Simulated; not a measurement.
Entries from a set of simulations; values are calculated unless marked as measured.

```
! title: CaZnNi in the AlB2 type: phonon-mediated transition temperature
! method: DFT PBE, scalar-relativistic, plane waves, PAW; PAW set soft_1
! program: unnamed code
! settings of one run: cutoff 420 eV, 9×9×8 k-mesh, Methfessel-Paxton occupations, smearing width 0.2 eV, 12×12×12 scattering mesh, 3×3×2 q-mesh, PAW set soft 1
! cost: 9 runs, 28 min in all on 4 threads of Arm Neoverse V2, shared host (the runs of this entry)
! notes: The structure was built from a prototype and need not be the compound’s stable phase. In doubt: the program doubts the meshes or the phonons of the coupling sums (in some of the runs), which bears on λ, Tc and transport values. This run has no spin polarisation, although Ni can carry a moment. The program’s warnings: eigensolver not converged and phonon interpolation lacks quadrupole term. The resistivity is not converged: the component that moves most changes by 15 % between the two finest meshes at 300 K. The structure is a hand-built model. By the run’s own test λ is not converged in the fine mesh: [rest of the remark cut]
! meshes: q 3×3×2, k 9×9×8, scattering 12×12×12
! coupling constant λ: 0.282
! log mean phonon energy ħω_log: 10.3 meV
! Allen–Dynes Tc at μ* = 0.1: 0.0305 K
! Allen–Dynes Tc at μ* = 0.13: 0.00334 K
CELL_PARAMETERS angstrom
4.20528 0.00000 0.00000
-2.10264 3.64188 0.00000
0.00000 0.00000 3.90825
ATOMIC_POSITIONS crystal
Ca 0.00000 0.00000 0.00000
Zn 0.33333 0.66667 0.50000
Ni 0.66667 0.33333 0.50000
```

[Logs are printed without paths, hosts, clocks, repeated set-up lines and the standing remarks that a program may print on its own settings, such as how far it seeks lower states.]

[Hosts, paths, dates, database ids (printed as entryN), source tags and the programs' standing remarks are cut or masked in the printed files.]
